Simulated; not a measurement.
# 1T-TaS2 monolayer in a perpendicular field, part 2 of 3

What dipole does a perpendicular field induce in the 1T-TaS2 monolayer? A positive field points along +c.

Plane-wave DFT, PBE-D3(BJ), built-in PAW.

So far. Step 2 (Relaxing the slab): The lattice constant a goes from 3.340 to 3.345 Å.

## (3) Single point, field 0

A sawtooth potential applies the field, turning back in the middle of the vacuum. With the dipole correction the typed value is the field outside the slab. The induced dipole is small, so the SCF threshold is tight.

The cell differs from the one that the last finished run ended in (c 37.988 → 21.080 Å).

File input.yaml:

```yaml
crystal:
  lattice:
    - [3.3454695955, 0.0, 0.0]
    - [-1.6727347977, 2.8972616573, 0.0]
    - [0.0, 0.0, 21.080463496]
  atoms:
    - { symbol: S, position: [0.6666666667, 0.3333333333, 0.4269355843] }
    - { symbol: Ta, position: [0.0, 0.0, 0.5] }
    - { symbol: S, position: [0.3333333333, 0.6666666667, 0.5730644157] }
kpoints:
  mp_grid: { grid: [18, 18, 1] }
  band_path:
    path: [[0, 0, 0], [0.5, 0, 0], [0.33333333, 0.33333333, 0], [0, 0, 0]]
    npoints: 16
hamiltonian:
  xc: pbe
  dispersion: d3bj
scf:
  occupations: { method: fermi_dirac, width: 0.05 }
  convergence: { dr2_threshold: 1.0e-10 }
efield:
  axis: 3
  dipole_correction: true
  ramp_position: 0.97
  ramp_width: 0.06
  amplitude: 0
output:
  dos: { projected: true, e_range: [-6, 5] }
  bader: true
  write_potential: true
  write_density: true
  volumetric_format: npy
  elf: true
```

Started as:

```sh
dft run input.yaml --threads 4 --pin off --max-ram 6144MiB --backend cpu --events-out ev --progress --plain --runs-dir out
```

Numbers of over 12 decimals in the logs are rounded to 6 here.

The program printed:

```text
[...]
Crystal: 3 atoms, lattice volume = 204.327 Å³
Basis set: ecut = 420 eV, 4043 PW (Γ)
Bands: 17, of which v1, the nominal top of the filled ones, is band 13 counted from 1 (12 counted from 0)
Symmetry: 6 space group operations
k-points: 37 of 324 (time reversal used)
[...]
SCF iter   1: F=—  HF=-11740.348339 eV  |F-HF|=—  |Δ(HF+E_count)|=         —  Δρ=1.24e-3  dr2=4.62e-3  ethr=1.77e-3  p=0.000 e·Å  D=2.19e-14 V/Å  ΔV_dip=-0.00 eV  dr2_dipole=3.20e-8  V_vac-E_F(+/−)=5.37/5.37 eV  ⟨swp⟩=9.2  Hψ=4327  notcnv=0
efield: sawtooth ramp at fractional position 0.9700 (set: `efield.ramp_position`, or a place that a band, a saddle search or an elastic batch's reference lends), width 0.0600; the density the first Hamiltonian is built on has a dipole p = 0.000 e·Å; the dipole correction subtracts the counter field D = 2.19e-14 V/Å, which shifts the + side's vacuum level by -0.00 eV against the − side's; the planar-averaged density in the ramp window peaks in size at 1.5e-5 e/Å³
[...]
SCF iter   2: F=—  HF=-11740.348045 eV  |F-HF|=—  |Δ(HF+E_count)|=   2.95e-4  Δρ=5.19e-4  dr2=7.32e-4  ethr=1.85e-5  p=0.000 e·Å  D=3.28e-5 V/Å  ΔV_dip=-0.00 eV  dr2_dipole=6.09e-8  V_vac-E_F(+/−)=5.08/5.08 eV  ⟨swp⟩=2.4  Hψ=1503  notcnv=0
[...]
SCF iter   8: F=-11740.347940 eV  HF=-11740.347940 eV  |F-HF|=0.00e0  |Δ(HF+E_count)|=  7.46e-11  Δρ=1.10e-7  dr2=2.43e-11  ethr=1.00e-12  p=0.000 e·Å  D=2.56e-8 V/Å  ΔV_dip=-0.00 eV  dr2_dipole=9.85e-16  V_vac-E_F(+/−)=5.06/5.06 eV  ⟨swp⟩=4.2  Hψ=1983  notcnv=0
SCF 1 converged in 8 iterations: F = -11740.347940 eV  dr2 = 2.43e-11
[...]
NSCF: frozen V_eff on 49 k-points
efield: sawtooth ramp at fractional position 0.9700 (kept from the solve that this one continues, or follows in the run), width 0.0600; the density the first Hamiltonian is built on has a dipole p = 0.000 e·Å; the dipole correction subtracts the counter field D = 2.56e-8 V/Å, which shifts the + side's vacuum level by -0.00 eV against the − side's; the planar-averaged density in the ramp window peaks in size at 2.6e-6 e/Å³
WARN: The output density's exchange-correlation potential varies sharply where the density is thin. Do not read a vacuum level from v_tot or v_xc, or from such a field of the output density. On a cell that repeats whose density bears no net charge and no dipole along the vacuum's axis use v_es (v_loc + v_h of the components); under efield.dipole_correction with no amplitude use v_es + v_field, which holds any externa [...]
SCF converged after 8 iterations
Free energy (F): -11740.347940 eV
[...]
Internal energy: -11740.337387 eV  (E = F + TS)
E sigma→0 (E₀):  -11740.342663 eV
Entropy (-TS):   -0.010553 eV (-3.518 meV/atom)
Fermi energy:    -0.668173 eV
Dipole field:    D = -0.000000 V/Å  (p = -0.000000 e·Å, saw-weighted, corrected)
Work function:   Φ+ = 5.0614 eV   Φ− = 5.0614 eV
Levels:          The Fermi level and band energies are counted from a zero that moves with the ramp; work functions are not
[...]
--- Band table (eV; the first three rows and the last of 37) ---
  k-point 0: bands = [... 9 lower, -3.3312, -1.3623, -1.3623, -0.5160, -0.5160, -0.3113, 3.3431, 3.3431]
  k-point 1: bands = [... 9 lower, -3.1776, -1.7949, -1.5878, -0.4667, -0.2788, -0.1418, 3.1640, 3.3268]
  k-point 2: bands = [... 9 lower, -2.9260, -2.5927, -1.9681, -0.5696, 0.1345, 0.1996, 2.8425, 3.3006]
  k-point 36: bands = [... 9 lower, -4.2838, -4.2838, -4.1253, 0.8083, 0.9728, 0.9728, 3.7537, 3.7537]
--- Bader charges: 3 sites ---
  site symbol  charge [e]  shift [e]
     0      S     -0.9223     0.0026
     1     Ta      1.8445     0.0051
     2      S     -0.9223     0.0026
  estimated error of the sums over rays = 7.9e-4 e
```

Run time: 6.2 s. Hardware: 4 threads of AMD EPYC 9R45, shared host; peak memory 0.57 GiB; 24 s of CPU time.

This step gave:

```
energy at zero smearing   : -11740.3427 eV
work function, upper face : 5.061 eV
dipole along the normal   : -1.83e-8 e·Å
```

Running mean over a fixed 2.8 Å (it still follows the layers) of the planar mean; the ramp of the sawtooth is left out. The electron's electrostatic potential energy less the Fermi level by z:

```tsv
z (Å)	electron's electrostatic potential energy less the Fermi level (eV)
2.93	5.06
3.37	5.06
3.81	5.06
4.10	5.06
4.54	5.06
4.98	5.06
5.42	5.06
5.86	5.04
6.15	5.01
6.59	4.86
7.03	4.24
7.47	2.67
7.91	0.708
8.34	-1.24
8.64	-2.67
9.08	-5.64
9.52	-8.69
9.95	-10.1
10.39	-10.3
10.69	-10.3
11.13	-10.1
11.56	-8.69
12.00	-5.64
12.44	-2.67
12.74	-1.24
13.18	0.708
13.61	2.67
14.05	4.24
14.49	4.86
14.93	5.01
15.22	5.04
15.66	5.06
16.10	5.06
16.54	5.06
16.98	5.06
17.27	5.06
17.71	5.06
18.15	5.06
```

The density of states has structure finer than the step of the table below, so its rows give means over 0.2 eV, whole bins alone (the curve runs from -6 to 1.99 eV). Peaks (eV: height): -5.04: 6.24, -4.21: 6.17, -3.88: 11.9, -3.68: 7.57, -2.83: 11.4, 0.18: 3.20, 0.95: 2.49.

Table of density of states by energy, zero at the Fermi level; means over each step:

```tsv
energy (eV)	density of states (states/eV a cell)
-5.8	1.80
-5.6	1.52
-5.4	1.65
-5.2	3.07
-5.0	4.94
-4.8	1.25
-4.6	0.923
-4.4	2.70
-4.2	4.58
-4.0	1.48
-3.8	7.11
-3.6	3.77
-3.4	1.45
-3.2	1.53
-3.0	1.81
-2.8	4.27
-2.6	2.12
-2.4	2.45
-2.2	2.66
-2.0	2.27
-1.8	0.952
-1.6	0.445
-1.4	0.317
-1.2	0.275
-1.0	0.700
-0.8	0.898
-0.6	0.864
-0.4	0.975
-0.2	1.13
0.0	1.45
0.2	2.05
0.4	0.933
0.6	1.03
0.8	1.38
1.0	1.73
1.2	1.52
1.4	1.48
1.6	1.62
1.8	1.53
```

Projected DOS per atom over height of the atomic layer and energy from the Fermi level. Layers: S Ta S from below.

Values in states/eV, 22 rows by 3 columns, each cell a mean:
```
0.18 1.13 0.18
0.23 1.07 0.23
0.30 1.09 0.30
0.23 0.80 0.23
0.17 0.84 0.17
0.23 1.15 0.23
0.16 0.65 0.16
0.16 0.53 0.16
0.13 0.23 0.13
0.13 0.09 0.13
0.49 0.17 0.49
1.14 0.31 1.14
0.96 0.28 0.96
1.23 0.38 1.23
0.56 0.35 0.56
1.35 1.41 1.35
1.25 1.10 1.25
1.07 1.00 1.07
0.42 0.36 0.42
1.58 1.09 1.58
0.52 0.55 0.52
0.56 0.60 0.56
```
Columns: height of the atomic layer (Å) from 9 to 12.1; rows upwards: energy from the Fermi level (eV) from -5.96 to 1.96.

Electronic bands along the path, in eV, zero at the Fermi level:

```tsv
point	band 9	band 10	band 11	band 12	band 13	band 14	band 15	band 16
Γ	-3.79	-2.66	-0.69	-0.69	0.15	0.15	0.36	4.01
halfway	-4.11	-3.58	-2.14	-1.95	-0.53	1.64	1.68	3.56
M	-4.35	-3.85	-2.83	-1.92	-1.13	2.57	3.14	4.58
halfway	-4.19	-3.86	-3.50	-2.90	0.09	2.27	2.60	3.87
K	-5.26	-3.62	-3.62	-3.46	1.48	1.64	1.64	4.42
halfway	-4.52	-3.33	-3.17	-2.06	0.32	0.78	2.39	3.38
Γ	-3.79	-2.66	-0.69	-0.69	0.15	0.15	0.36	4.01
```

ELF in the ca plane at fractional y = 0.000, with atoms of Ta within 0.2 Å of it. It is the smooth field of the valence electrons, not physical close to the nuclei.

Values, 5 rows by 16 columns, each cell a mean:
```
0.00 0.00 0.00 0.00 0.00 0.01 0.08 0.23 0.51 0.50 0.23 0.08 0.01 0.00 0.00 0.00
0.00 0.00 0.00 0.00 0.00 0.06 0.43 0.65 0.32 0.32 0.66 0.42 0.06 0.00 0.00 0.00
0.00 0.00 0.00 0.00 0.00 0.13 0.62 0.76 0.44 0.45 0.77 0.61 0.12 0.00 0.00 0.00
0.00 0.00 0.00 0.00 0.00 0.04 0.31 0.54 0.34 0.34 0.54 0.30 0.03 0.00 0.00 0.00
0.00 0.00 0.00 0.00 0.00 0.00 0.05 0.17 0.49 0.49 0.16 0.04 0.00 0.00 0.00 0.00
```
Columns run along c (16.0 Å, from fractional 0.08 to 0.84 of the cell), rows up along a (3.3 Å). Atoms in or near the plane, at fractional coordinates: Ta at (0.50, 0.00).

Valence density in the ca plane at fractional y = 0.000, with atoms of Ta within 0.2 Å of it. It is the smooth field of the valence electrons, not physical close to the nuclei.

Ten steps, logarithmic in the rise over the least value, from '0' (0.0 e/Å³) to '9' (4.3 e/Å³), each cell a mean:
```
00000000000000000012347999853211000000000000
00000000000000000123345898644321000000000000
00000000000000000124444555544432100000000000
00000000000000001234554434455542100000000000
00000000000000001235554433455542100000000000
00000000000000000234554444455432100000000000
00000000000000000123445677544331000000000000
00000000000000000012346999853321000000000000
00000000000000000012347999953210000000000000
```
Columns run along c (16.0 Å, from fractional 0.08 to 0.84 of the cell), rows up along a (3.3 Å). Atoms in or near the plane, at fractional coordinates: Ta at (0.50, 0.00).

Electrostatic potential energy in the ca plane at fractional y = 0.000, with atoms of Ta within 0.2 Å of it. With pseudopotentials it is smooth inside the atoms' cores, unlike the true potential.

Values in eV, 5 rows by 16 columns, each cell a mean:
```
  4   4   4   4   4   4   4  -1 -30 -30  -1   4   4   4   4   4
  4   4   4   4   4   4   3  -2  -9  -9  -2   3   4   4   4   4
  4   4   4   4   4   4   2  -4  -2  -2  -4   2   4   4   4   4
  4   4   4   4   4   4   3  -1 -16 -15  -1   3   4   4   4   4
  4   4   4   4   4   4   4  -2 -33 -32  -2   4   4   4   4   4
```
Columns run along c (16.0 Å, from fractional 0.08 to 0.84 of the cell; values clipped at the 3rd and 97th percentile), rows up along a (3.3 Å). Atoms in or near the plane, at fractional coordinates: Ta at (0.50, 0.00).

The work function of the upper face is 5.06 eV.

## (4) Atoms held, field 0.1 V/Å

input.yaml, as its differences from that of step 3:

```diff
@@ -25,6 +25,4 @@
   ramp_width: 0.06
-  amplitude: 0
+  amplitude: 0.1
 output:
-  dos: { projected: true, e_range: [-6, 5] }
-  bader: true
   write_potential: true
@@ -32,2 +30 @@
   volumetric_format: npy
-  elf: true
```

The program printed:

```text
[...]
Crystal: 3 atoms, lattice volume = 204.327 Å³
Basis set: ecut = 420 eV, 4043 PW (Γ)
Bands: 17, of which v1, the nominal top of the filled ones, is band 13 counted from 1 (12 counted from 0)
Symmetry: 6 space group operations
k-points: 37 of 324 (time reversal used)
[...]
--- Band table (eV; the first three rows and the last of 37) ---
  k-point 0: bands = [... 9 lower, -3.3316, -1.3626, -1.3626, -0.5164, -0.5164, -0.3118, 3.3427, 3.3427]
  k-point 1: bands = [... 9 lower, -3.1780, -1.7953, -1.5882, -0.4671, -0.2791, -0.1423, 3.1623, 3.3264]
  k-point 2: bands = [... 9 lower, -2.9264, -2.5930, -1.9684, -0.5699, 0.1341, 0.1991, 2.8409, 3.3002]
  k-point 36: bands = [... 9 lower, -4.2964, -4.2719, -4.1256, 0.8080, 0.9719, 0.9730, 3.7466, 3.7600]
[key lines of the parts left out:]
SCF converged after 10 iterations
Free energy (F): -11740.349278 eV
Fermi energy:    -0.668556 eV
Dipole field:    D = 0.023703 V/Å  (p = 0.026764 e·Å, saw-weighted, corrected)
```

Run time: 2.3 s. Hardware: 4 threads; peak memory 0.54 GiB; 8.6 s of CPU time.

The dipole is 0.0268 e·Å.

## (5) Atoms held, field -0.1 V/Å

input.yaml, as its differences from that of step 4:

```diff
@@ -25,3 +25,3 @@
   ramp_width: 0.06
-  amplitude: 0.1
+  amplitude: -0.1
 output:
```

The program printed:

```text
[...]
Crystal: 3 atoms, lattice volume = 204.327 Å³
Basis set: ecut = 420 eV, 4043 PW (Γ)
Bands: 17, of which v1, the nominal top of the filled ones, is band 13 counted from 1 (12 counted from 0)
Symmetry: 6 space group operations
k-points: 37 of 324 (time reversal used)
[...]
--- Band table (eV; the first three rows and the last of 37) ---
  k-point 0: bands = [... 9 lower, -3.3316, -1.3626, -1.3626, -0.5164, -0.5164, -0.3118, 3.3427, 3.3427]
  k-point 1: bands = [... 9 lower, -3.1780, -1.7953, -1.5882, -0.4671, -0.2791, -0.1423, 3.1623, 3.3264]
  k-point 2: bands = [... 9 lower, -2.9264, -2.5930, -1.9684, -0.5699, 0.1341, 0.1991, 2.8409, 3.3002]
  k-point 36: bands = [... 9 lower, -4.2964, -4.2719, -4.1256, 0.8080, 0.9719, 0.9730, 3.7466, 3.7600]
[key lines of the parts left out:]
SCF converged after 10 iterations
Free energy (F): -11740.349278 eV
Fermi energy:    -0.668556 eV
Dipole field:    D = -0.023702 V/Å  (p = -0.026764 e·Å, saw-weighted, corrected)
```

Run time: 2.3 s. Hardware: 4 threads; peak memory 0.55 GiB.

The dipole is -0.0268 e·Å.

## (6) Single point, field 0.2 V/Å

input.yaml, as its differences from that of step 5:

```diff
@@ -25,3 +25,3 @@
   ramp_width: 0.06
-  amplitude: -0.1
+  amplitude: 0.2
 output:
```

The program printed:

```text
[...]
Crystal: 3 atoms, lattice volume = 204.327 Å³
Basis set: ecut = 420 eV, 4043 PW (Γ)
Bands: 17, of which v1, the nominal top of the filled ones, is band 13 counted from 1 (12 counted from 0)
Symmetry: 6 space group operations
k-points: 37 of 324 (time reversal used)
[...]
--- Band table (eV; the first three rows and the last of 37) ---
  k-point 0: bands = [... 9 lower, -3.3330, -1.3638, -1.3638, -0.5175, -0.5175, -0.3132, 3.3416, 3.3416]
  k-point 1: bands = [... 9 lower, -3.1794, -1.7964, -1.5893, -0.4683, -0.2803, -0.1437, 3.1546, 3.3253]
  k-point 2: bands = [... 9 lower, -2.9278, -2.5941, -1.9696, -0.5711, 0.1330, 0.1975, 2.8357, 3.2991]
  k-point 36: bands = [... 9 lower, -4.3097, -4.2609, -4.1266, 0.8068, 0.9701, 0.9723, 3.7385, 3.7653]
[key lines of the parts left out:]
SCF converged after 10 iterations
Free energy (F): -11740.353293 eV
Fermi energy:    -0.669709 eV
Dipole field:    D = 0.047411 V/Å  (p = 0.053536 e·Å, saw-weighted, corrected)
```

Wall time 2.4 s (4 threads); peak memory 0.54 GiB; 8.8 s of CPU time.

The dipole is 0.0535 e·Å.

## (7) Single point, field -0.2 V/Å

input.yaml, as its differences from that of step 6:

```diff
@@ -25,3 +25,3 @@
   ramp_width: 0.06
-  amplitude: 0.2
+  amplitude: -0.2
 output:
```

The program printed:

```text
[...]
Crystal: 3 atoms, lattice volume = 204.327 Å³
Basis set: ecut = 420 eV, 4043 PW (Γ)
Bands: 17, of which v1, the nominal top of the filled ones, is band 13 counted from 1 (12 counted from 0)
Symmetry: 6 space group operations
k-points: 37 of 324 (time reversal used)
[...]
--- Band table (eV; the first three rows and the last of 37) ---
  k-point 0: bands = [... 9 lower, -3.3330, -1.3638, -1.3638, -0.5175, -0.5175, -0.3132, 3.3416, 3.3416]
  k-point 1: bands = [... 9 lower, -3.1794, -1.7964, -1.5893, -0.4683, -0.2803, -0.1437, 3.1546, 3.3253]
  k-point 2: bands = [... 9 lower, -2.9278, -2.5941, -1.9696, -0.5711, 0.1330, 0.1975, 2.8357, 3.2991]
  k-point 36: bands = [... 9 lower, -4.3097, -4.2609, -4.1266, 0.8068, 0.9701, 0.9723, 3.7385, 3.7653]
[key lines of the parts left out:]
SCF converged after 10 iterations
Free energy (F): -11740.353293 eV
Fermi energy:    -0.669709 eV
Dipole field:    D = -0.047411 V/Å  (p = -0.053536 e·Å, saw-weighted, corrected)
```

Wall time 2.3 s (4 threads); peak memory 0.54 GiB.

The dipole is -0.0535 e·Å.

## (8) Atoms held, field 0.35 V/Å

input.yaml, as its differences from that of step 7:

```diff
@@ -25,4 +25,6 @@
   ramp_width: 0.06
-  amplitude: -0.2
+  amplitude: 0.35
 output:
+  dos: { projected: true, e_range: [-6, 5] }
+  bader: true
   write_potential: true
@@ -30 +32,2 @@
   volumetric_format: npy
+  elf: true
```

The program printed:

```text
[...]
Crystal: 3 atoms, lattice volume = 204.327 Å³
Basis set: ecut = 420 eV, 4043 PW (Γ)
Bands: 17, of which v1, the nominal top of the filled ones, is band 13 counted from 1 (12 counted from 0)
Symmetry: 6 space group operations
k-points: 37 of 324 (time reversal used)
[...]
k-point 2: bands = [... 9 lower, -2.9318, -2.5970, -1.9728, -0.5743, 0.1298, 0.1932, 2.8085, 3.1239]
  k-point 36: bands = [... 9 lower, -4.3312, -4.2458, -4.1294, 0.8036, 0.9659, 0.9699, 3.7248, 3.7716]
--- Bader charges: 3 sites ---
  site symbol  charge [e]  shift [e]
     0      S     -0.9380     0.0026
     1     Ta      1.8444     0.0051
     2      S     -0.9064     0.0026
  estimated error of the sums over rays = 5.1e-4 e
[key lines of the parts left out:]
SCF converged after 10 iterations
Free energy (F): -11740.364337 eV
Fermi energy:    -0.672901 eV
Dipole field:    D = 0.083001 V/Å  (p = 0.093723 e·Å, saw-weighted, corrected)
```

Run time: 6.6 s. Hardware: 4 threads; peak memory 0.56 GiB.

The dipole is 0.0937 e·Å.

## (9) Response, atoms held

This step: plane-wave DFT, PBE-D3(BJ), built-in PAW; response to a field along the normal, atoms held.

The dipoles give the slope, and the difference of two potentials shows where the field is screened.

This step gave:

* equivalent conductor thickness p/(ε₀AE): 4.997 Å
* distance between the outer atoms: 3.080 Å

The dipole of the cell by applied field:

```tsv
applied field (V/Å)	dipole of the cell (e·Å)
-0.200	-0.0535
-0.100	-0.0268
0.000	0
0.100	0.0268
0.200	0.0535
0.350	0.0937
```

Local field over the applied field, running mean. From the potentials at -0.1 and 0.1 V/Å; running mean over 2.5 Å. Table of local field over applied field by z:

```tsv
z (Å)	local field over applied field
4.5	0.999
5.0	0.997
5.5	0.992
6.0	0.975
6.5	0.931
7.0	0.833
7.5	0.678
8.0	0.501
8.5	0.323
9.0	0.176
9.5	0.0916
10.0	0.0593
10.5	0.0464
11.0	0.0561
11.5	0.0842
12.0	0.157
12.5	0.296
13.0	0.472
13.5	0.650
14.0	0.811
14.5	0.920
15.0	0.971
15.5	0.990
16.0	0.997
16.5	0.999
```

Electrons, planar mean, per unit field. The induced electron density by z:

```tsv
z (Å)	induced electron density (e/Å³ per V/Å)
4.5	3.1e-6
5.0	1.0e-5
5.5	3.5e-5
6.0	1.1e-4
6.5	3.3e-4
7.0	9.1e-4
7.5	0.00221
8.0	0.00372
8.5	0.00247
9.0	7.1e-4
9.5	4.7e-4
10.0	-7.9e-4
10.5	-9.2e-5
11.0	8.2e-4
11.5	-2.4e-4
12.0	-7.3e-4
12.5	-0.00199
13.0	-0.00379
13.5	-0.00250
14.0	-0.00106
14.5	-3.8e-4
15.0	-1.3e-4
15.5	-4.1e-5
16.0	-1.3e-5
16.5	-3.8e-6
```

By hand: between -0.1 and 0.1 V/Å the dipole changes by 0.05353 e·Å, a slope of 0.2676 e·Å²/V. A perfect conductor of thickness t has p = ε₀AEt, so t = 180.95 × 0.2676 / 9.693 = 5.00 Å (e/ε₀ = 180.95 V·Å, A in Å²).

The induced dipole is that of a conductor 5.00 Å thick.

[end of part 2 of 3]

[Logs are printed without paths, hosts, clocks, repeated set-up lines and the standing remarks that a program may print on its own settings, such as how far it seeks lower states.]

[Hosts, paths, dates, database ids (printed as entryN), source tags and the programs' standing remarks are cut or masked in the printed files.]

[Maps of the electrostatic potential energy from the program leave out the sawtooth potential of an applied field or a dipole correction, so their vacuum need not be flat; planar profiles and work functions include it.]
